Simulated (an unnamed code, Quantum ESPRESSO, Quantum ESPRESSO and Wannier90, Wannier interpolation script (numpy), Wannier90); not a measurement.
## 2H MoBr2 monolayer: anomalous Hall and Nernst conductivities from Wannier functions

Wanted: a Wannier model of 2H MoBr2 monolayer with spin–orbit coupling, checked against the run, and its Hall response.

Method: PBE with U = 1 eV on Mo, plane waves, spinors with spin–orbit coupling; Wannier interpolation, in Quantum ESPRESSO and Wannier90.

## 1. Set-up

The cell holds 3 atoms: 1 Mo and 2 Br. Its edges and angles: a = 3.491 Å, b = 3.491 Å, c = 16.550 Å, α = 90.0°, β = 90.0°, γ = 120.0°. own sheet built from covalent radii, 13 A of vacuum; start for a relaxation. Vacuum lies along c.

 

## 2. Coarse relaxation

The built sheet is only a guess, so atoms and in-plane cell are relaxed first, cheaply: no spin–orbit coupling and a coarse mesh. The height of the cell is held.

input.yaml

```yaml
crystal:
  lattice:
    - [3.49076, 0.0, 0.0]
    - [-1.74538, 3.023087, 0.0]
    - [0.0, 0.0, 16.55]
  atoms:
    - { symbol: Mo, position: [0.0, 0.0, 0.5], spin: 2.0 }
    - { symbol: Br, position: [0.33333333, 0.66666667, 0.60721453] }
    - { symbol: Br, position: [0.33333333, 0.66666667, 0.39278547] }
magnetization:
  spin_polarized: true
kpoints:
  mp_grid: { grid: [6, 6, 1] }
scf:
  occupations: { method: fermi_dirac, width: 0.05 }
  max_iter: 100
hamiltonian:
  xc: pbe
  hubbard: { sites: [{ species: Mo, l: d, u_eff: 1.0 }] }
relax:
  adjacent_minimum: "off"
  f_tol: 0.05
  max_steps: 40
  cell: { fix: [c, alpha, beta] }
```

On the command line:

```bash
> dft run input.yaml --threads 4 --pin off --max-ram 10240MiB --backend cpu --events-out ev --progress --plain --runs-dir out
```

Numbers of over 12 decimals in the logs are rounded to 6 here.

The log of the run:

```text
Mo: projections on atomic orbitals take those of the free atom [Ar 3d10] 4s2 4p6 4d5 5s1, of charge +0.00 (hamiltonian.pseudopotentials.projection_atoms); the dataset's partial waves leave at most 6.0e-6 of an orbital's norm unspanned inside its sphere
[...]
cell:  # Å, volume = 181.3613 Å³
    - [3.557198, 7.376073948544095e-18, 0]
    - [-1.778599, 3.080624, 0]
    - [0, 0, 16.55]
  atoms:
    - { symbol: Mo, position: [3.7007434429898756e-17, 3.2895496857430816e-17, 0.500000] }
    - { symbol: Br, position: [0.333333, 0.666667, 0.604175] }
    - { symbol: Br, position: [0.333333, 0.666667, 0.395825] }
[key lines of the parts left out:]
SCF converged after 8 iterations
Magnetization: 2.0140 μB (15.0070 up, 12.9930 down)
Free energy (F): -10521.165129 eV
Fermi energy:    1.392279 eV
P = ⅓ Tr σ = 0.0292 GPa (0.292 kbar)
```

Run time: 6.7 s. Hardware: 4 threads of Arm Neoverse V2, shared host; peak memory 0.46 GiB; 23 s of CPU time.

The steps of the relaxation:

| step | energy less that of the first step (eV) | largest force component (eV/Å) | pressure (GPa) | volume (Å³) |
| --- | --- | --- | --- | --- |
| 1 | 0.0000 | 0.1824 | 0.18 | 174.65 |
| 2 | -0.0081 | 0.3198 | 0.42 | 183.57 |
| 3 | -0.0210 | 0.0214 | 0.10 | 180.83 |
| 4 | -0.0212 | 0.0071 | 0.03 | 181.36 |
| 5* | -0.0215 | 0.0071 | 0.03 | 181.36 |

Relaxation steps marked * repeat the geometry before them on a plane-wave basis chosen anew for their cell, so energy and pressure can jump there.

The run keeps the 12 symmetry operations that it works with, so distortions that break them were not tested.

| cell as run | before | after | change |
| --- | --- | --- | --- |
| a (Å) | 3.491 | 3.557 | +1.9 % |
| b (Å) | 3.491 | 3.557 | +1.9 % |

The atoms that moved most (Å, along periodic axes as changes of fractional coordinates times the final cell, across vacuum about the mean position):

| atom | dx | dy | dz | length |
| --- | --- | --- | --- | --- |
| Br3 | 0.000 | 0.000 | 0.050 | 0.050 |
| Br2 | 0.000 | 0.000 | -0.050 | 0.050 |

Final coordinates:

```
Mo Br
1.0
     3.55720    0.00000    0.00000
    -1.77860    3.08062    0.00000
     0.00000    0.00000   16.55000
Mo Br
1 2
Direct
  0.00000 0.00000 0.50000
  0.33333 0.66667 0.60417
  0.33333 0.66667 0.39583
```

## 3. Relaxation

A finer mesh and a tighter force limit carry the relaxation on; a new start also renews the basis for the changed cell.

input.yaml, the sections that differ from step 2:

```yaml
crystal:
  lattice:
    - [3.557197861, 0.0, 0.0]
    - [-1.7785989305, 3.0806237139, 0.0]
    - [0.0, 0.0, 16.55]
  atoms:
    - { symbol: Mo, position: [0.0, 0.0, 0.5], spin: 2.0 }
    - { symbol: Br, position: [0.3333333333, 0.6666666667, 0.6041745883] }
    - { symbol: Br, position: [0.3333333333, 0.6666666667, 0.3958254117] }
kpoints:
  mp_grid: { grid: [8, 8, 1] }
relax:
  adjacent_minimum: "off"
  f_tol: 0.01
  max_steps: 60
  cell: { fix: [c, alpha, beta] }
# magnetization, scf, hamiltonian: as in step 2
```

The log of the run:

```text
[...]
Crystal: 3 atoms, lattice volume = 181.361 Å³
Basis set: ecut = 420 eV, 3493 PW (Γ), exchange–correlation on 48×48×240 points (8 copies of the dense FFT grid, shifted against one another)
Bands: 19, of which v1, the nominal top of the filled ones, is band 14 counted from 1 (13 counted from 0)
Symmetry: 12 space group operations
[...]
Occupation matrices written to <dir>
--- Relaxed structure (3 steps of the walk, 2 accepted, 1 SCFs on fresh bases) ---
[...]
cell:  # Å, volume = 181.2710 Å³
    - [3.556312, 0.0, 0]
    - [-1.778156, 3.079857, 0]
    - [0, 0, 16.55]
  atoms:
    - { symbol: Mo, position: [0, -2.878355989888597e-17, 0.500000] }
    - { symbol: Br, position: [0.333333, 0.666667, 0.604082] }
    - { symbol: Br, position: [0.333333, 0.666667, 0.395918] }
[key lines of the parts left out:]
SCF converged after 5 iterations
Magnetization: 2.0002 μB (15.0001 up, 12.9999 down)
Free energy (F): -10521.169598 eV
Fermi energy:    1.403444 eV
P = ⅓ Tr σ = -0.0008 GPa (-0.008 kbar)
```

Wall time 6.3 s (4 threads); peak memory 0.47 GiB.

Little changed from the start: no atom moved by 0.005 Å and no cell edge by 0.1 %.

The relaxations use PAW potentials, the runs below norm-conserving ones.

## 4. The state with spin–orbit coupling

Anomalous and spin Hall currents need spin–orbit coupling here, so the states are spinors from the start. The run fixes the density and the energy scale for the windows of the Wannier step. With the coupling on, the direction of the moments lowers the symmetry and decides which components may be finite.

Starting order: parallel moments, majority spin along (0.00, 0.00, 1.00).

scf.in

```
&control
  calculation = 'scf', prefix = 'w', outdir = './tmp', pseudo_dir = './pseudo'
/
&system
  ibrav = 0, nat = 3, ntyp = 2
  ecutwfc = 68
  occupations = 'smearing', smearing = 'fd', degauss = 0.003675
  nbnd = 39
  noncolin = .true., lspinorb = .true.
  starting_magnetization(1) = 0.214, angle1(1) = 0.0000, angle2(1) = 0.0000
/
&electrons
  conv_thr = 1e-09, mixing_beta = 0.4, mixing_mode = 'local-TF', electron_maxstep = 100
/
CELL_PARAMETERS angstrom
 3.55631207 0.00000000 0.00000000
 -1.77815604 3.07985660 0.00000000
 0.00000000 0.00000000 16.55000000
ATOMIC_SPECIES
 Mo 1.0 Mo.upf
 Br 1.0 Br.upf
ATOMIC_POSITIONS crystal
 Mo 0.00000000 -0.00000000 0.50000000
 Br 0.33333333 0.66666667 0.60408192
 Br 0.33333333 0.66666667 0.39591808
K_POINTS automatic
 9 9 1 0 0 0
HUBBARD ortho-atomic
 U Mo-4d 1.0
```

On the command line:

```bash
> OMP_NUM_THREADS=1 mpirun -n 4 pw.x -nk 4 -in scf.in > scf.out
```

The log of the run:

```text
[excerpt: banner, timings and solver notes left out]
Program PWSCF v.7.5 starts
     bravais-lattice index     =            0
     lattice parameter (alat)  =       6.7205  a.u.
     unit-cell volume          =    1223.2774 (a.u.)^3
     number of atoms/cell      =            3
     number of atomic types    =            2
     number of electrons       =        28.00
     number of Kohn-Sham states=           39
     kinetic-energy cutoff     =      68.0000  Ry
     charge density cutoff     =     272.0000  Ry
     scf convergence threshold =      1.0E-09
     mixing beta               =       0.4000
     number of iterations used =            8  local-TF  mixing
     Exchange-correlation= PBE
                           (   1   4   3   4   0   0   0)
     Noncollinear calculation with spin-orbit
     Hubbard projectors: ortho-atomic
     Hubbard parameters of DFT+U (Dudarev formulation) in eV:
     U(Mo-4d) =  1.0000
     Internal variables: lda_plus_u =T, lda_plus_u_kind = 0
     Internal variables: orbital_resolved =F, hub_pot_fix =F, apply_U = F
     celldm(1)=   6.720456  celldm(2)=   0.000000  celldm(3)=   0.000000
     celldm(4)=   0.000000  celldm(5)=   0.000000  celldm(6)=   0.000000
     crystal axes: (cart. coord. in units of alat)
               a(1) = (   1.000000   0.000000   0.000000 )
               a(2) = (  -0.500000   0.866025   0.000000 )
               a(3) = (   0.000000   0.000000   4.653697 )
     reciprocal axes: (cart. coord. in units 2 pi/alat)
               b(1) = (  1.000000  0.577350 -0.000000 )
               b(2) = (  0.000000  1.154701  0.000000 )
               b(3) = (  0.000000 -0.000000  0.214883 )
     PseudoPot. # 1 for Mo read from file:
     ./pseudo/Mo.upf
     Pseudo is Norm-conserving + core correction, Zval = 14.0
     Generated using ONCVPSP code by D. R. Hamann
     PseudoPot. # 2 for Br read from file:
     ./pseudo/Br.upf
     Pseudo is Norm-conserving + core correction, Zval =  7.0
     Generated using ONCVPSP code by D. R. Hamann
     atomic species   valence    mass     pseudopotential
     Mo               14.00     1.00000     Mo( 1.00)
     Br                7.00     1.00000     Br( 1.00)
     12 Sym. Ops. (no inversion) found
   Cartesian axes
     site n.     atom                  positions (alat units)
         1        Mo     tau(   1) = (   0.0000000   0.0000000   2.3268487  )
[... cut ...]
    -1.1093   0.6979   0.7717   1.2017   1.8199   2.3370   2.5322   2.7499
     3.1750   3.3456   5.8742   6.3921   6.4433   6.6161   6.9693
          k =-0.2222 0.5132 0.0000 ( 11588 PWs)   bands (ev):
   -60.5214 -59.3216 -36.1451 -35.6830 -33.8877 -33.2428 -33.2418 -32.4427
   -15.1804 -15.0908 -15.0134 -14.9560  -5.2227  -5.0825  -5.0000  -4.6565
    -4.4795  -4.1099  -3.8321  -3.7204  -3.6962  -3.6223  -3.0116  -2.8588
    -0.8386   0.6069   0.9855   1.5709   2.0859   2.4047   2.5618   2.9245
     3.3465   3.4451   5.5396   5.9995   6.8306   7.2274   7.7118
          k =-0.3333 0.5774 0.0000 ( 11619 PWs)   bands (ev):
   -60.5206 -59.3212 -36.1484 -35.6831 -33.8911 -33.2432 -33.2427 -32.4492
   -15.1359 -15.0405 -14.9854 -14.9273  -5.0836  -4.8519  -4.8375  -4.6206
    -4.5041  -4.4670  -4.1459  -4.0376  -3.8969  -3.7347  -3.1294  -2.9122
    -0.6034   0.3752   1.3972   1.7835   2.1041   2.1058   2.6030   2.8850
     3.4449   3.5664   6.0055   6.0396   6.4305   6.4430   8.4494
     the Fermi energy is     1.4342 ev
!    total energy              =    -203.39865564 Ry
     estimated scf accuracy    <          1.5E-10 Ry
     smearing contrib. (-TS)   =      -0.00085066 Ry
     internal energy E=F+TS    =    -203.39780499 Ry
     The total energy is F=E-TS. E is the sum of the following terms:
     one-electron contribution =    -733.89929434 Ry
     hartree contribution      =     369.21403456 Ry
     xc contribution           =     -41.35668543 Ry
     ewald contribution        =     202.58427136 Ry
     Hubbard energy            =       0.05986886 Ry
     total magnetization       =     0.00     0.00     2.00 Bohr mag/cell
     absolute magnetization    =     2.04 Bohr mag/cell
     convergence has been achieved in  15 iterations
     XML data file, charge density, pseudopotentials, collected wavefunctions
     Called by init_run:
     Called by electrons:
     Called by c_bands:
     Called by *egterg:
     Called by h_psi:
     General routines
     Parallel routines
     Hubbard U routines
=------------------------------------------------------------------------------=
   JOB DONE.
=------------------------------------------------------------------------------=
Note: The following floating-point exceptions are signalling: IEEE_UNDERFLOW_FLAG
Note: The following floating-point exceptions are signalling: IEEE_UNDERFLOW_FLAG
Note: The following floating-point exceptions are signalling: IEEE_UNDERFLOW_FLAG
Note: The following floating-point exceptions are signalling: IEEE_UNDERFLOW_FLAG
Note: The following floating-point exceptions are signalling: IEEE_UNDERFLOW_FLAG
Note: The following floating-point exceptions are signalling: IEEE_UNDERFLOW_FLAG
Note: The following floating-point exceptions are signalling: IEEE_UNDERFLOW_FLAG
```

Numbers from this step:

```
Fermi energy           : 1.434 eV
magnetization          : 0, 0, 2 μB
absolute magnetization : 2.04 μB
```

Spin moment in the sphere by atom:

| atom | x (μB) | y (μB) | z (μB) | size |
| --- | --- | --- | --- | --- |
| Mo1 | 0.00 | 0.00 | 1.57 | 1.57 |
| Br2 | 0.00 | 0.00 | 0.04 | 0.04 |
| Br3 | 0.00 | 0.00 | 0.04 | 0.04 |

The run ends ferromagnetic, in the typed pattern.

## 5. States along a path

A path that lies mostly off the mesh serves as the test of the interpolation.

bands.in

```
&control
  calculation = 'bands', prefix = 'w', outdir = './tmp', pseudo_dir = './pseudo', verbosity = 'low'
/
&system
  ibrav = 0, nat = 3, ntyp = 2
  ecutwfc = 68
  occupations = 'smearing', smearing = 'fd', degauss = 0.003675
  nbnd = 39
  noncolin = .true., lspinorb = .true.
  starting_magnetization(1) = 0.214, angle1(1) = 0.0000, angle2(1) = 0.0000
/
&electrons
  conv_thr = 1e-09, mixing_beta = 0.4, mixing_mode = 'local-TF', electron_maxstep = 100, diago_full_acc = .true.
/
CELL_PARAMETERS angstrom
 3.55631207 0.00000000 0.00000000
 -1.77815604 3.07985660 0.00000000
 0.00000000 0.00000000 16.55000000
ATOMIC_SPECIES
 Mo 1.0 Mo.upf
 Br 1.0 Br.upf
ATOMIC_POSITIONS crystal
 Mo 0.00000000 -0.00000000 0.50000000
 Br 0.33333333 0.66666667 0.60408192
 Br 0.33333333 0.66666667 0.39591808
K_POINTS crystal_b
4
 0.00000000 0.00000000 0.00000000 10
 0.50000000 0.00000000 0.00000000 10
 0.33333333 0.33333333 0.00000000 10
 0.00000000 0.00000000 0.00000000 10
HUBBARD ortho-atomic
 U Mo-4d 1.0
```

On the command line:

```bash
> OMP_NUM_THREADS=1 mpirun -n 4 pw.x -nk 4 -in bands.in > bands.out
```

The log of the run:

```text
[excerpt: banner, timings and solver notes left out]
[banner, memory and clock lines left out]
     bravais-lattice index     =            0
     lattice parameter (alat)  =       6.7205  a.u.
     unit-cell volume          =    1223.2774 (a.u.)^3
     number of atoms/cell      =            3
     number of atomic types    =            2
     number of electrons       =        28.00
     number of Kohn-Sham states=           39
     kinetic-energy cutoff     =      68.0000  Ry
     charge density cutoff     =     272.0000  Ry
     Exchange-correlation= PBE
[...]
     Hubbard U routines
Note: The following floating-point exceptions are signalling: IEEE_UNDERFLOW_FLAG
Note: The following floating-point exceptions are signalling: IEEE_UNDERFLOW_FLAG
Note: The following floating-point exceptions are signalling: IEEE_UNDERFLOW_FLAG
Note: The following floating-point exceptions are signalling: IEEE_UNDERFLOW_FLAG
Note: The following floating-point exceptions are signalling: IEEE_UNDERFLOW_FLAG
Note: The following floating-point exceptions are signalling: IEEE_UNDERFLOW_FLAG
Note: The following floating-point exceptions are signalling: IEEE_UNDERFLOW_FLAG
```

## 6. Non-self-consistent run

This interface needs every point of a uniform mesh, without symmetry, and many empty states for the outer window.

nscf.in

```
&control
  calculation = 'nscf', prefix = 'w', outdir = './tmp', pseudo_dir = './pseudo', verbosity = 'low'
/
&system
  ibrav = 0, nat = 3, ntyp = 2
  ecutwfc = 68
  occupations = 'smearing', smearing = 'fd', degauss = 0.003675
  nbnd = 102
  noncolin = .true., lspinorb = .true.
  starting_magnetization(1) = 0.214, angle1(1) = 0.0000, angle2(1) = 0.0000
  nosym = .true., noinv = .true.
/
&electrons
  conv_thr = 1e-09, mixing_beta = 0.4, mixing_mode = 'local-TF', electron_maxstep = 100, diago_full_acc = .true.
/
CELL_PARAMETERS angstrom
 3.55631207 0.00000000 0.00000000
 -1.77815604 3.07985660 0.00000000
 0.00000000 0.00000000 16.55000000
ATOMIC_SPECIES
 Mo 1.0 Mo.upf
 Br 1.0 Br.upf
ATOMIC_POSITIONS crystal
 Mo 0.00000000 -0.00000000 0.50000000
 Br 0.33333333 0.66666667 0.60408192
 Br 0.33333333 0.66666667 0.39591808
K_POINTS crystal
25
 0.0000000000 0.0000000000 0.0000000000 0.04000000
 0.0000000000 0.2000000000 0.0000000000 0.04000000
 0.0000000000 0.4000000000 0.0000000000 0.04000000
 ... (the rest of the uniform mesh)
HUBBARD ortho-atomic
 U Mo-4d 1.0
```

On the command line:

```bash
> OMP_NUM_THREADS=1 mpirun -n 4 pw.x -nk 4 -in nscf.in > nscf.out
```

The log of the run:

```text
[excerpt: banner, timings and solver notes left out]
[banner, memory and clock lines left out]
     bravais-lattice index     =            0
     lattice parameter (alat)  =       6.7205  a.u.
     unit-cell volume          =    1223.2774 (a.u.)^3
     number of atoms/cell      =            3
     number of atomic types    =            2
     number of electrons       =        28.00
     number of Kohn-Sham states=          102
     kinetic-energy cutoff     =      68.0000  Ry
     charge density cutoff     =     272.0000  Ry
[...]
Hubbard U routines
Note: The following floating-point exceptions are signalling: IEEE_UNDERFLOW_FLAG
Note: The following floating-point exceptions are signalling: IEEE_UNDERFLOW_FLAG
Note: The following floating-point exceptions are signalling: IEEE_UNDERFLOW_FLAG
Note: The following floating-point exceptions are signalling: IEEE_UNDERFLOW_FLAG
Note: The following floating-point exceptions are signalling: IEEE_UNDERFLOW_FLAG
Note: The following floating-point exceptions are signalling: IEEE_UNDERFLOW_FLAG
Note: The following floating-point exceptions are signalling: IEEE_UNDERFLOW_FLAG
[key lines of the parts left out:]
the Fermi energy is     1.4591 ev
```

## 7. The interface to Wannier90

Overlaps between neighbouring points give spreads and the position operator; the spin matrices serve the spin current.

pw2wan.in

```
&inputpp
  outdir = './tmp', prefix = 'w', seedname = 'w'
  write_mmn = .true., write_amn = .true., write_spn = .true., spn_formatted = .true.
/
```

On the command line:

```bash
> OMP_NUM_THREADS=1 mpirun -n 4 pw2wannier90.x -in pw2wan.in > pw2wannier90.out
```

The log of the run:

```text
[excerpt: banner, timings and solver notes left out]
[banner, memory and clock lines left out]
     Reading nscf_save data
     ./tmp/w.save/
     IMPORTANT: XC functional enforced from input :
     Exchange-correlation= PBE
                           (   1   4   3   4   0   0   0)
     Any further DFT definition will be discarded
     Please, verify this is what you really want
     Reading collected, re-writing distributed wavefunctions
      Spin CASE ( non-collinear )
  Wannier mode is: standalone
  -----------------
  *** Reading nnkp
  -----------------
[...]
0.000000    0.000000    2.326849  2  1  1    1.000000
[... cut ...]
  *** Compute  A projections
  Number of local k points =       25
  AMN calculated
  ---------------
  *** Compute  M
  ---------------
  Number of local k points =       25
  MMN calculated
  ------------------
  *** Compute  Spin
  ------------------
  Number of local k points =       25
  SPIN calculated
  *** Orbital terms are not computed
  *** SHC terms are not computed
  ----------------
  *** Write bands
  ----------------
  *** Plot info is not printed
  *** Parity info is not printed
  ------------
  *** Stop pp
  ------------
     Internal routines:
     Internal routines:
```

(Part 1 of 3 ends here.)

[Logs and program files are shortened in this print: banners, set-up blocks, solver, clock and traceback lines can be left out without a mark of their own.]

[Logs are printed without paths, hosts, clocks, repeated set-up lines and the standing remarks that a program may print on its own settings, such as how far it seeks lower states.]

[Hosts, paths, dates, database ids (printed as entryN), source tags and the programs' standing remarks are cut or masked in the printed files.]

[Where a cell is said to come from a database of computed structures, the database is the Materials Project.]

[Lattice constants of own cells that a recipe calls measured were typed without a cited source.]
